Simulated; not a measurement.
# Sc6FeTe2 (P-62m): lattice stability ahead of a resistivity run, part 2 of 3

Question: is the lattice of Sc6FeTe2 (P-62m) stable, and if so, what are its coupling constant and resistivity?

DFT PBEsol, scalar-relativistic, plane waves, PAW; PAW set soft_1.

So far. Step 2 (Relaxation): The largest force is now 0.0018 eV/Å and the largest stress component 0.018 GPa. Step 3 (Relaxing tightly for phonons): The largest force is now 7.5e-4 eV/Å and the largest stress component 0.0041 GPa, small enough for phonons. The relaxed cell has a = 7.614, c = 3.736 Å (conventional setting).

## 4. Phonons by linear response: q 1×1×2, k 3×3×4

Before any scattering is computed, the phonons show whether the structure is a minimum.

input.yaml

```yaml
crystal:
  lattice:
    - [7.6139861127, 0.0, 0.0]
    - [-3.8069930563, 6.5939053977, 0.0]
    - [0.0, 0.0, 3.7360106171]
  atoms:
    - { symbol: Sc, position: [0.2333052633, 0.0, 0.5] }
    - { symbol: Sc, position: [0.7666947367, 0.7666947367, 0.5] }
    - { symbol: Sc, position: [0.0, 0.2333052633, 0.5] }
    - { symbol: Sc, position: [0.6146051101, 0.0, 0.0] }
    - { symbol: Sc, position: [0.3853948899, 0.3853948899, 0.0] }
    - { symbol: Sc, position: [0.0, 0.6146051101, 0.0] }
    - { symbol: Fe, position: [0.0, 0.0, 0.0] }
    - { symbol: Te, position: [0.3333333333, 0.6666666667, 0.5] }
    - { symbol: Te, position: [0.6666666667, 0.3333333333, 0.5] }
kpoints:
  mp_grid: { grid: [3, 3, 4] }
hamiltonian:
  xc: pbesol
  pseudopotentials: { kind: paw, paw: { folder: soft_1 }, xc_functional: pbe }
scf:
  occupations: { method: methfessel_paxton, width: 0.2 }
output:
  eigenvalues: true
phonons:
  method: dfpt
  qmesh: [1, 1, 2]
  temperatures: { t_max: 1000, t_step: 50 }
  qpath:
    path:
      - [[0.0, 0.0, 0.0], [0.5, 0.0, 0.0], [0.33333333, 0.33333333, 0.0], [0.0, 0.0, 0.0], [0.0, 0.0, 0.5], [0.5, 0.0, 0.5], [0.33333333, 0.33333333, 0.5], [0.0, 0.0, 0.5]]
      - [[0.5, 0.0, 0.5], [0.5, 0.0, 0.0]]
      - [[0.33333333, 0.33333333, 0.5], [0.33333333, 0.33333333, 0.0]]
    npoints: 10
```

On the command line:

```bash
$ dft run input.yaml --threads 8 --pin off --max-ram 20480MiB --backend cpu --events-out ev --progress --plain --runs-dir out
```

Numbers of over 12 decimals in the logs are rounded to 6 here.

The log of the run:

```text
[...]
Crystal: 9 atoms, lattice volume = 187.570 Å³
Basis set: ecut = 420 eV, 3679 PW (Γ), exchange–correlation on 108×108×50 points (8 copies of the dense FFT grid, shifted against one another)
Bands: 69, of which v1, the nominal top of the filled ones, is band 57 counted from 1 (56 counted from 0)
Symmetry: 12 space group operations
k-points: 9 of 36 (time reversal used)
[...]
SCF iter   1: F=—  HF=-30940.343997 eV  |F-HF|=—  |Δ(HF+E_count)|=         —  Δρ=1.25e-1  dr2=1.33e2  ethr=3.10e-3  ⟨swp⟩=5.9  Hψ=2250  notcnv=0
[...]
SCF iter  15: F=-30926.371960 eV  HF=-30926.371960 eV  |F-HF|=0.00e0  |Δ(HF+E_count)|=  7.28e-12  S|Δr|=    0.00e0  Δρ=2.73e-8  dr2=1.88e-12  ethr=1.00e-12  ⟨swp⟩=17.8  Hψ=3517  notcnv=0
SCF 1 converged in 15 iterations: F = -30926.371960 eV  dr2 = 1.88e-12
[...]
phonons: the bands overlap, so this run is a metal and interpolates without the dipole-dipole term. If the crystal is really an insulator or semiconductor, its LO-TO splitting is missing
NSCF: frozen V_eff on 9 k-points
[...]
DFPT response loops at q = (0, 0, 0) (fractional): preconditioner auto → Kerker (q_TF=auto, 2.511 Å⁻¹) (partly filled bands, converged f_vac=0.000); β = 1.00, the filter's whole step (`scf.mixing.beta` (0.50) is not read by the response loops under this deck's `scf.mixing.preconditioner`; to damp them name `kerker` or `kerker_dos`, under which they read `scf.mixing.beta`, and type it under 1.00, their step now; both keys bind the ground state too); Anderson in place of MSR1; while a model of the screening serves, it and β = 1 on shorter waves in the place of filter and β
[...]
SCF converged after 15 iterations
Stability not checked: this state was not tested for a lower state beside it, because cold or Methfessel-Paxton smearing, or corrected tetrahedra, fill the levels in a way that the test cannot read (fill_not_monotonic; see scf.lower_state_search)
Free energy (F): -30926.371960 eV
[...]
Internal energy: -30926.365474 eV  (E = F + TS)
E sigma→0 (E₀):  -30926.370338 eV
Entropy (-TS):   -0.006486 eV (-0.721 meV/atom)
Fermi energy:    12.340211 eV
[...]
--- Band table (eV; the first three rows and the last of 9) ---
  k-point 0: bands = [... 53 lower, 11.0204, 11.2123, 12.5789, 12.5789, 13.3035, 13.3035, 13.3091, 13.4616, ... 8 higher]
  k-point 1: bands = [... 53 lower, 11.5955, 11.5955, 12.1508, 12.1508, 12.6990, 12.6990, 12.7796, 13.0314, ... 8 higher]
  k-point 2: bands = [... 53 lower, 11.9009, 11.9009, 12.0513, 12.1359, 12.1359, 12.8013, 12.8013, 12.8732, ... 8 higher]
  k-point 8: bands = [... 53 lower, 11.5901, 11.5901, 12.0560, 12.2578, 12.3419, 12.4048, 12.4048, 12.6682, ... 8 higher]
--- Phonons (Γ-DFPT): 10 representative perturbations + reference (Σ response iterations 67) ---
  ASR residual: 4.858e-5 → 0.000e0 eV/Å²; symmetrization residual: 3.753e-6 eV/Å²
  ASR residual per site (eV/Å²): 2.20e-5 2.05e-5 2.05e-5 1.16e-5 8.68e-6 8.68e-6 4.86e-5 3.56e-5 3.56e-5
  Γ frequencies (cm⁻¹): 0.00 0.00 0.00 18.30 18.30 98.87 110.24 110.24 113.86 138.41 138.41 151.43 151.67 151.67 159.96 187.68 194.19 194.19 199.09 199.09 211.37 211.37 211.86 214.08 247.71 247.71 266.26
--- Phonons (arbitrary-q DFPT): 2 irreducible q on the 1×1×2 mesh ---
  q = [0.0000, 0.0000, 0.0000] (star 1, of the zone-centre solve; hermiticity 9.28e-7, symmetrization 1.03e-10): -0.00 -0.00 0.00 18.30 18.30 98.87 110.24 110.24 113.86 138.41 138.41 151.43 151.67 151.67 159.96 187.68 194.19 194.19 199.09 199.09 211.37 211.37 211.86 214.08 247.71 247.71 266.26
  q = [0.0000, 0.0000, -0.5000] (star 1, 10 solved perturbations in 138 linear systems a pass and spin channel, the states on 9 of 36 k-point pairs; hermiticity 1.22e-6, symmetrization 2.98e-10): 80.37 80.37 101.50 102.08 102.08 112.25 112.25 118.58 125.53 131.13 131.13 143.28 164.07 164.07 167.36 167.36 188.88 189.55 193.24 193.24 196.78 196.78 210.56 212.51 236.93 236.93 279.28
  sum rule: each row above includes the acoustic sum rule's correction from the zone centre's row sums; it moved no ω² by more than (0.49 cm⁻¹)²
  mesh force constants: q→R imaginary residual 0.00e0; ASR residual 4.858e-5 → 0.000e0 eV/Å²; symmetrization residual 7.994e-15 eV/Å²
  interpolated dispersion: 93 rows × 27 modes
  density of states and harmonic sums: on the 10×10×18 q-mesh, interpolated from the force constants of a 1×1×2 supercell (no non-analytic term)
  largest difference from the sums on the solved wave vectors: F 1.75e-1 eV, S 2.69e-4 and C_V 9.44e-5 eV/K
  zero-point energy: 0.261287 eV/cell   skipped modes (ω ≤ 0): 62, of them read as no rigid motion or as one in doubt: 59 (4.033e-1 modes/cell left out, lowest -37.46 cm⁻¹)   left out of the sums: 1.50e-2 of the cell's modes: C_V's classical limit lies that fraction below 3 k_B per atom; for a crystal, a wire or a layer, F and S can be off by more, and a phonons.interpolated_qmesh denser along its periods is the remedy for the sampling
```

Run time: 2.7 min. Hardware: 8 threads of Arm Neoverse V1, shared host; peak memory 4 GiB.

This step gave:

| Quantity | Value |
| --- | --- |
| share of imaginary modes in the plain interpolation between solved wavevectors | 0.0135 |
| highest frequency, solved or plainly interpolated | 280.8 cm⁻¹ |

Solved on the 1×1×2 mesh alone; all other wavevectors are interpolated, and an axis with one point has no dispersion of its own. The phonon branches at the labelled points (cm⁻¹):

```
    point  branch 1  branch 2  branch 3  branch 4  branch 24  branch 25  branch 26  branch 27
        Γ         0         0         0        18        214        248        248        266
  halfway       -32       -15        42        50        222        247        250        267
        M       -38        -4        76        77        231        244        253        268
  halfway       -35       -21        78        78        232        246        252        268
        K       -30       -30        76        83        233        249        249        267
  halfway       -27       -27        48        58        224        247        250        267
        Γ         0         0         0        18        214        248        248        266
  halfway        59        59        74        74        212        243        243        273
        A        80        80       102       102        212        237        237        279
  halfway        76        79       100       102        213        234        236        280
        L        74        78        99       106        217        231        234        281
  halfway        74        77       100       106        217        232        234        281
        H        76        76       101       107        217        232        232        281
  halfway        76        79       101       102        214        234        235        280
        A        80        80       102       102        212        237        237        279
jump to L        74        78        99       106        217        231        234        281
  halfway        49        54        88        91        226        238        245        274
        M       -38        -4        76        77        231        244        253        268
jump to H        76        76       101       107        217        232        232        281
  halfway        50        50        93        93        228        242        242        274
        K       -30       -30        76        83        233        249        249        267
```

The modes has structure finer than the step of the table below, so its rows give means over 10 cm⁻¹, whole bins alone (the curve runs from -47.2 to 299 cm⁻¹). Peaks (cm⁻¹: height): Fe 42.1: 0.0149, 55.2: 0.0215, 74.8: 0.0387, 109.6: 0.0163, 131.4: 0.0384, 185.9: 0.0322, 279.5: 0.0125; Sc 133.6: 0.137, 148.8: 0.153, 196.7: 0.221, 244.7: 0.107, 270.8: 0.0552; Te 109.6: 0.161, 137.9: 0.0365.

Phonopy on the run's constants, 9x9x15 mesh, Gaussian sigma 2.5 cm⁻¹. Table of modes by wavenumber; means over each step; values in 1/cm⁻¹/cell:

```
wavenumber (cm⁻¹)       Fe       Sc       Te
              -40  0.00138   7.2e-4   2.0e-4
              -30  0.00826  0.00430  0.00123
              -20  0.00703  0.00367  0.00119
              -10  0.00452  0.00227   7.3e-4
                0  0.00304  0.00158   5.6e-4
               10  0.00435  0.00206   6.0e-4
               20  0.00587  0.00308  0.00121
               30  0.00772  0.00436  0.00203
               40   0.0128  0.00757  0.00378
               50   0.0119  0.00884  0.00566
               60   0.0176   0.0142   0.0102
               70   0.0298   0.0262   0.0181
               80   0.0198   0.0254   0.0304
               90  0.00646   0.0242   0.0640
              100   0.0107   0.0404    0.137
              110   0.0143   0.0373    0.142
              120  0.00650   0.0301   0.0401
              130   0.0301   0.0999   0.0217
              140   0.0219    0.103   0.0290
              150   0.0132    0.123   0.0117
              160  0.00397   0.0805  0.00760
              170  0.00134   0.0763  0.00596
              180   0.0130    0.145   0.0115
              190   0.0180    0.206   0.0186
              200  0.00457    0.203   0.0136
              210  0.00544    0.165  0.00793
              220   2.5e-4   0.0542  0.00318
              230   1.5e-4   0.0584  0.00358
              240  0.00153   0.0974  0.00356
              250  0.00183   0.0624  0.00211
              260   1.2e-4  0.00541   1.2e-4
              270  0.00381   0.0468   6.7e-4
              280  0.00869   0.0349   3.5e-4
              290   2.1e-4   7.0e-4   6.1e-6
```

No LO-TO term; unit eigenvectors of the mass-weighted matrix. Modes at Γ, with each element's share of the kinetic energy:

```
mode  frequency (cm⁻¹)  symmetry  Sc %  Fe %  Te %
   1               0.0   unnamed    46    10    44
   2               0.0   unnamed    46    10    44
   3               0.0   unnamed    46    10    44
   4              18.3        E'    32    64     4
   5              18.3        E'    32    64     4
   6              98.9      A1''     0     0   100
   7             110.2        E'    11    11    78
   8             110.2        E'    11    11    78
   9             113.9      A2''    30    22    48
  10             138.4        E'    54     3    43
  11             138.4        E'    54     3    43
  12             151.4   unnamed   100     0     0
  13             151.7   unnamed   100     0     0
  14             151.7   unnamed   100     0     0
  15             160.0       A1'   100     0     0
  16             187.7      A2''    32    67     1
  17             194.2        E'    73     0    27
  18             194.2        E'    73     0    27
  19             199.1       E''   100     0     0
  20             199.1       E''   100     0     0
  21             211.4   unnamed    90     9     1
  22             211.4   unnamed    90     9     1
  23             211.9   unnamed   100     0     0
  24             214.1      A2''    91     2     7
  25             247.7        E'    93     3     3
  26             247.7        E'    93     3     3
  27             266.3       A1'   100     0     0
```

Displacements in mode 5 (18.3 cm⁻¹), the largest set to 1:
```
Sc1  0.23  0.31  0.00
Sc2 -0.42  0.16  0.00
Sc3  0.03 -0.32  0.00
Sc4 -0.50  0.03  0.00
Sc5  0.03  0.15  0.00
Sc6 -0.34  0.56  0.00
Fe7  1.00 -0.92  0.00
Te8 -0.14 -0.06  0.00
Te9  0.05  0.15  0.00
```

Displacements in mode 22 (211.4 cm⁻¹), the largest set to 1:
```
Sc1  0.00  0.38  0.00
Sc2  0.36  1.00  0.00
Sc3 -0.36  1.00  0.00
Sc4  0.00 -0.55  0.00
Sc5 -0.02 -0.58  0.00
Sc6  0.02 -0.58  0.00
Fe7  0.00 -0.52  0.00
Te8 -0.09  0.00  0.00
Te9  0.09  0.00  0.00
```

Among the solved wavevectors the lowest mode, translations apart, is 18.3 cm⁻¹, so these are real on this k mesh.

## 5. Coupling and resistivity: q 1×1×2, k 3×3×4, scattering 8×8×8

The cheapest meshes give a first estimate and the cost of a run.

input.yaml, as its differences from that of step 4:

```diff
@@ -34 +34,6 @@
     npoints: 10
+  electrical_resistivity:
+    mesh: [8, 8, 8]
+    temperatures: [20.0, 50.0, 80.0, 100.0, 150.0, 200.0, 273.0, 300.0, 400.0, 500.0, 600.0, 800.0]
+  superconductivity: { mesh: [8, 8, 8], eliashberg_equations: false }
+  electron_occupations: "off"
```

The log of the run:

```text
[the first part of the log is left out]
  E_local      = -10583.265850  (includes V_loc(G=0)·N_el)
  E_nonlocal   = 1294.259239
  E_hartree    = 4472.448891
  E_xc         = -868.304563
  E_vxc        = -982.874189  (∫ρ·V_xc dr)
  E_paw        = -16348.614843  (= ΣΔE_a)
  E_vpaw       = -2168.474393  (= ΣTr[D̂ρ^β])
  E_aug_tail   = -0.000599  (compensation charges beyond the density's cutoff)
  E_ewald      = -10831.948550
  E_core_change = 1.702976  (= ΣΔE_core)
  E_smearing   = -0.006486  (= −TS)
  E_closure    = 0.000000  (closes the sum)
  Σ components = -30926.371960   (vs F -30926.371960, Δ=0.00e0)
--- Band table (eV; the first three rows and the last of 9) ---
  k-point 0: bands = ["-73.7713", "-40.0091", "-39.9906", "-39.9906", "-37.1045", "-37.1008", "-37.1008", "-36.5276", "-36.4951", "-36.4951", "-25.2701", "-25.2701", "-25.2690", "-25.2690", "-25.2500", "-25.2500", "-25.2495", "-25.2495", "-25.2456", "-25.2452", "-15.9531", "-15.9045", "-15.9045", "-15.8569", "-15.8393", "-15.8393", "-15.8039", "-15.8039", "-15.7927", "-15.4380", "-15.3555", "-15.3555", "-15.2412", "- [...]
  k-point 1: bands = ["-73.7712", "-40.0127", "-39.9896", "-39.9896", "-37.1015", "-37.0988", "-37.0988", "-36.5237", "-36.4948", "-36.4948", "-25.2699", "-25.2699", "-25.2690", "-25.2690", "-25.2512", "-25.2512", "-25.2508", "-25.2508", "-25.2405", "-25.2401", "-15.9360", "-15.9054", "-15.9054", "-15.8880", "-15.8880", "-15.8866", "-15.7904", "-15.7904", "-15.7845", "-15.4396", "-15.3471", "-15.3471", "-15.2501", "- [...]
  k-point 2: bands = ["-73.7712", "-40.0163", "-39.9886", "-39.9886", "-37.0984", "-37.0968", "-37.0968", "-36.5198", "-36.4945", "-36.4945", "-25.2699", "-25.2699", "-25.2690", "-25.2690", "-25.2529", "-25.2529", "-25.2517", "-25.2517", "-25.2354", "-25.2350", "-15.9373", "-15.9373", "-15.9185", "-15.9139", "-15.9013", "-15.9013", "-15.7799", "-15.7791", "-15.7791", "-15.4410", "-15.3412", "-15.3412", "-15.2681", "- [...]
  k-point 8: bands = ["-73.7712", "-40.0163", "-39.9886", "-39.9886", "-37.0976", "-37.0976", "-37.0970", "-36.5197", "-36.4945", "-36.4945", "-25.2700", "-25.2694", "-25.2694", "-25.2689", "-25.2528", "-25.2523", "-25.2523", "-25.2518", "-25.2352", "-25.2352", "-15.9388", "-15.9388", "-15.9139", "-15.9139", "-15.9074", "-15.8899", "-15.8051", "-15.7692", "-15.7692", "-15.4349", "-15.3526", "-15.3526", "-15.2564", "- [...]
--- Phonons (Γ-DFPT): 10 representative perturbations + reference (Σ response iterations 84) ---
  ASR residual: 3.504e-5 → 0.000e0 eV/Å²; symmetrization residual: 1.784e-7 eV/Å²
  ASR residual per site (eV/Å²): 1.97e-5 1.97e-5 1.97e-5 9.74e-6 7.80e-6 7.80e-6 7.33e-6 3.50e-5 3.50e-5
  Γ frequencies (cm⁻¹): 0.00 0.00 0.00 18.30 18.30 98.87 110.24 110.24 113.86 138.41 138.41 151.43 151.67 151.67 159.96 187.68 194.19 194.19 199.09 199.09 211.37 211.37 211.86 214.08 247.71 247.71 266.26
--- Phonons (arbitrary-q DFPT): 2 irreducible q on the 1×1×2 mesh ---
  q = [0.0000, 0.0000, 0.0000] (star 1, of the zone-centre solve; hermiticity 4.41e-8, symmetrization 1.03e-10): -0.00 -0.00 -0.00 18.30 18.30 98.87 110.24 110.24 113.86 138.41 138.41 151.43 151.67 151.67 159.96 187.68 194.19 194.19 199.09 199.09 211.37 211.37 211.86 214.08 247.71 247.71 266.26
  q = [0.0000, 0.0000, -0.5000] (star 1, 10 solved perturbations in 138 linear systems a pass and spin channel, the states on 9 of 36 k-point pairs; hermiticity 5.10e-8, symmetrization 2.98e-10): 80.37 80.37 101.50 102.08 102.08 112.25 112.25 118.58 125.53 131.13 131.13 143.28 164.07 164.07 167.36 167.36 188.88 189.55 193.24 193.24 196.78 196.78 210.56 212.51 236.93 236.93 279.28
  sum rule: each row above includes the acoustic sum rule's correction from the zone centre's row sums; it moved no ω² by more than (0.35 cm⁻¹)²
  mesh force constants: q→R imaginary residual 0.00e0; ASR residual 3.504e-5 → 0.000e0 eV/Å²; symmetrization residual 8.882e-15 eV/Å²
  interpolated dispersion: 93 rows × 27 modes
  density of states and harmonic sums: on the 10×10×18 q-mesh, interpolated from the force constants of a 1×1×2 supercell (no non-analytic term)
  largest difference from the sums on the solved wave vectors: F 1.75e-1 eV, S 2.69e-4 and C_V 9.44e-5 eV/K
  zero-point energy: 0.261287 eV/cell   skipped modes (ω ≤ 0): 62, of them read as no rigid motion or as one in doubt: 59 (4.033e-1 modes/cell left out, lowest -37.46 cm⁻¹)   left out of the sums: 1.50e-2 of the cell's modes: C_V's classical limit lies that fraction below 3 k_B per atom; for a crystal, a wire or a layer, F and S can be off by more, and a phonons.interpolated_qmesh denser along its periods is the remedy for the sampling
Error: electrical resistivity: the mode of lowest frequency at the wavevector [0.0000, -0.5000, 0.0000] is imaginary, -37.46 cm⁻¹ (written negative): every mode at the wavevectors of the force constants' own supercell is real, and this one is interpolated between them; take force constants of more repeats (phonons.supercell, under dfpt phonons.qmesh), or, with a block electrical_resistivity or superconductivity, name a file of force constants under which the crystal is stable (phonons.electron_phonon_force_constants)
The harmonic force constants that this run solved are whole in <dir>
```

Run time: 3.4 min. Hardware: 8 threads; peak memory 4 GiB.

The run ended with an error.

The program's message: “electrical resistivity: the mode of lowest frequency at the wavevector [0.0000, -0.5000, 0.0000] is imaginary, -37.46 cm⁻¹ (written negative): every mode at the wavevectors of the force constants' own …”

The run stops because a mode is imaginary on the scattering mesh, where no scattering rate is defined; denser k meshes, other smearings and, between solved wavevectors, finer q meshes show whether the instability is real.

(Part 2 of 3 ends here.)

[Logs are printed without paths, hosts, clocks, repeated set-up lines and the standing remarks that a program may print on its own settings, such as how far it seeks lower states.]

[Hosts, paths, dates, database ids (printed as entryN), source tags and the programs' standing remarks are cut or masked in the printed files.]
